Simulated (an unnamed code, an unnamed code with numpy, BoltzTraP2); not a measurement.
# Calculated records

```json
{"subject": "GeCl2 (invented, CdI2 type): polar coupling, polarons and model mobilities", "lattice_ang": [[3.8521, -0.0, 0.0], [-1.9261, 3.3361, 0.0], [0.0, 0.0, 6.2811]], "atoms": [["Ge", 1.0, 0.0, 0.0], ["Cl", 0.3333, 0.6667, 0.2336], ["Cl", 0.6667, 0.3333, 0.7664]], "method": "DFT PBEsol, scalar-relativistic, plane waves, PAW", "program": "unnamed code and the unnamed code with numpy post-processing", "settings_of_one_run": "cutoff 420 eV, 9×9×6 k-mesh, fixed occupations", "cost": "3 runs, 2.2 min in all on 2 threads of Arm Neoverse V2, shared host (the runs of this entry)", "notes": "The structure was built from a prototype and need not be the compound’s stable phase. The continuum model cannot tell whether a carrier traps itself on a few atoms, as holes do in many halides and oxides. These are closed-form models on parabolic, isotropic bands, good for trends. They leave out intervalley, optical deformation and piezoelectric scattering, so where polar coupling is weak the mobilities can be several times too high, for holes up to ten times. Semilocal functionals usually give gaps that are too small, and light masses that are too light along with them. Spin–orbit coupling is left out, which can shift and split bands of the heavier elements. The structure was built on a prototype and is not known to exist; its stability against other structures was not tested. If the crystal is layered, the relaxed spacing and all that follows from it lack the dispersion forces that bind the layers.", "results": {"electron_polaron": "α = 3.65, binding 121 meV, Hellwarth mobility (polar modes) 9.52 cm²/Vs at 300 K", "hole_polaron": "α = 5.2, binding 179 meV, Hellwarth mobility (polar modes) 1.53 cm²/Vs at 300 K", "electron_hydrogenic_level": "0.995 meV, effective-mass donor or acceptor, conductivity mass and static constant", "electron_bohr_radius": "88.7 Å", "hole_hydrogenic_level": "2.81 meV, effective-mass donor or acceptor, conductivity mass and static constant", "hole_bohr_radius": "31.3 Å", "wannier_exciton_binding": "244, 0.735 meV, with eps_inf and with eps_static"}}
```

[Launcher and loader lines and one remark on files are left out of these logs.]

[Logs are printed without paths, hosts, clocks, repeated set-up lines and the standing remarks that a program may print on its own settings, such as how far it seeks lower states.]

[Hosts, paths, dates, database ids (printed as entryN), source tags and the programs' standing remarks are cut or masked in the printed files.]
